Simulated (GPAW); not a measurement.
# Calculated records

```
STM contrast on W2NCl2 MXene monolayer
1.0
     2.93013    0.00000    0.00000
    -1.46506    2.53756    0.00000
     0.00000    0.00000   22.63020
Cl W N
2 2 1
Direct
  0.33333 0.66667 0.35351
  0.66667 0.33333 0.64649
  0.66667 0.33333 0.43641
  0.33333 0.66667 0.56359
  0.00000 0.00000 0.50000
# method: GPAW, PAW setups; slab in vacuum (and 1 further level or step)
# program: GPAW 26.7.0
# settings of one run: mode pw, cutoff 500 eV, PBE, k mesh (12, 12), fermi-dirac smearing, smearing width 0.05 eV, nbands 160, dipole on, probe 5.8 Å, height 4 Å, vac 8 Å, STM (-2, -1, 1.5) V
# cost: 2 runs, 16 min in all on 1 thread of Intel Xeon at 2.60GHz (Ice Lake), shared host (the runs of this entry)
# notes: The images are of Tersoff-Hamann type: an s-wave tip, no tip-sample forces, heights closer than in a microscope. The cell holds an odd number of electrons, so without spin polarisation it must come out metallic and without a moment, whatever its true state. The layer’s cell and atoms come from the relaxation; spin-orbit coupling and temperature are left out.
# work function, upper and lower face: 3.922 and 3.904 eV
# dipole along the normal: -6.5e-4 e Å
# corrugation at -2 V: 0.0392 Å as printed, 0.021 Å or less without short-wave noise
# corrugation at -1 V: 0.0280 Å as printed, 0.014 Å or less without short-wave noise
# corrugation at 1.5 V: 0.0373 Å
```

[Logs are printed without paths, hosts, clocks, repeated set-up lines and the standing remarks that a program may print on its own settings, such as how far it seeks lower states.]

[Hosts, paths, dates, database ids (printed as entryN), source tags and the programs' standing remarks are cut or masked in the printed files.]
